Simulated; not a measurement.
# Semiconductor nanowires of 38 atoms a period along [111], material by material

Wires of one size are cut from different diamond and zincblende crystals. How do their gaps compare?

**Method.** Plane waves with PAW datasets (set soft 1), Fermi-Dirac smearing of 0.05 eV. Wires are cut about an axis along [111], dangling bonds closed with hydrogen, and relaxed under PBE with 6.8 Å of vacuum; other levels run at the PBE atoms. d = 2√(nΩ/πc) with Ω = a³/8.

The runs side by side:

| material | a (Å) | d (Å) | hydrogen atoms | gap PBE (eV) | r2SCAN | electron mass (mₑ) |
| --- | --- | --- | --- | --- | --- | --- |
| C | 3.57 | 6.7 | 30 | 3.47 | 4.04 | 1.53 |
| SiC | 4.38 | 8.2 | 30 | 3.27 | 3.68 | 0.41 |
| GaP | 5.51 | 10.3 | 30 | 2.84 | 3.15 | 0.57 |
| AlAs | 5.73 | 10.7 | 30 | 2.64 | - | 0.42 |
| GaAs | 5.75 | 10.7 | 30 | 2.38 | 2.77 | 0.61 |
| Ge | 5.76 | 10.8 | 30 | 1.94 | 2.26 | 0.27 |
| InAs | 6.19 | 11.6 | 30 | 1.68 | - | 0.27 |
| GaSb | 6.21 | 11.6 | 30 | 1.85 | - | 0.36 |
| InSb | 6.63 | 12.4 | 30 | 1.48 | - | 0.25 |
| Sn | 6.65 | 12.4 | 30 | 1.13 | 1.43 | 0.16 |

**Answer.** The PBE gap runs from 1.13 eV (Sn) to 3.47 eV (C); over these 10 materials gap and lattice constant correlate by −0.92.

Caveats: Wires this thin are far from the bulk. Spin-orbit coupling is left out; wires with gaps under 0.35 eV are not listed. Masses are read at the lowest conduction point, which may lie off Γ or on a nearly flat band. On hydrogen-closed diamond the lowest empty states may lie outside the wire. Plain hydrogen on a compound's surface is a simple closure: it may leave surface states that shrink the gap. Kohn-Sham gaps, no excitons. Runs on some systems are kept out of this data set and are not in the table, so it may lack members of the series.

Wall times in the study that this comes from, which may hold more runs than are used here (68 atoms), on shared hosts:

| run | level | formula | k-mesh | cutoff | hardware | runs | wall time |
| --- | --- | --- | --- | --- | --- | --- | --- |
| cell relaxation | PBE | various | 1×1×8 to 1×1×13 | 420 eV | 4 threads of Arm Neoverse V1 | 4 | 4.1 to 31 min each |
| SCF, bands and DOS | PBE | various | 1×1×8 to 1×1×13 | 420 eV | 4 threads of Arm Neoverse V1 | 4 | 7.5 min to 2.2 h each |
| SCF and bands | r2SCAN | H15C19; Ge19H15 | 1×1×7 to 1×1×10 | 500 eV | 4 threads of Arm Neoverse V1 | 2 | 10 to 68 min each |
| cell relaxation | PBE | Si19H30C19 | 1×1×11 | 420 eV | 8 threads of Arm Neoverse V1 | 1 | 2.5 min |
| SCF, bands and DOS | PBE | Si19H30C19 | 1×1×11 | 420 eV | 8 threads of Arm Neoverse V1 | 1 | 12 min |
| SCF and bands | r2SCAN | Si19H30C19 | 1×1×8 | 500 eV | 8 threads of Arm Neoverse V1 | 1 | 18 min |
| cell relaxation | PBE | Ga19P19H30; In19Sb19H30 | 1×1×7 to 1×1×9 | 420 eV | 4 threads of Arm Neoverse V2 | 2 | 12 to 33 min each |
| SCF, bands and DOS | PBE | Ga19P19H30; In19Sb19H30 | 1×1×7 to 1×1×9 | 420 eV | 4 threads of Arm Neoverse V2 | 2 | 48 min to 2.1 h each |
| SCF and bands | r2SCAN | Ga19P19H30 | 1×1×7 | 500 eV | 4 threads of Arm Neoverse V2 | 1 | 1.6 h |
| cell relaxation | PBE | Ga19As19H30; Sn19H15 | 1×1×7 to 1×1×9 | 420 eV | 4 threads of Intel Xeon Platinum 8375C at 2.90GHz (Ice Lake) | 2 | 9.9 to 19 min each |
| SCF, bands and DOS | PBE | Ga19As19H30; Sn19H15 | 1×1×7 to 1×1×9 | 420 eV | 4 threads of Intel Xeon Platinum 8375C at 2.90GHz (Ice Lake) | 2 | 37 to 52 min each |
| SCF and bands | r2SCAN | Ga19As19H30; Sn19H15 | 1×1×6 to 1×1×7 | 500 eV | 4 threads of Intel Xeon Platinum 8375C at 2.90GHz (Ice Lake) | 2 | 67 to 84 min each |
| cell relaxation | PBE | Ga19Sb19H30 | 1×1×8 | 420 eV | 8 threads of AMD EPYC 7B13 (Zen 3) | 1 | 11 min |
| SCF, bands and DOS | PBE | Ga19Sb19H30 | 1×1×8 | 420 eV | 8 threads of AMD EPYC 7B13 (Zen 3) | 1 | 43 min |
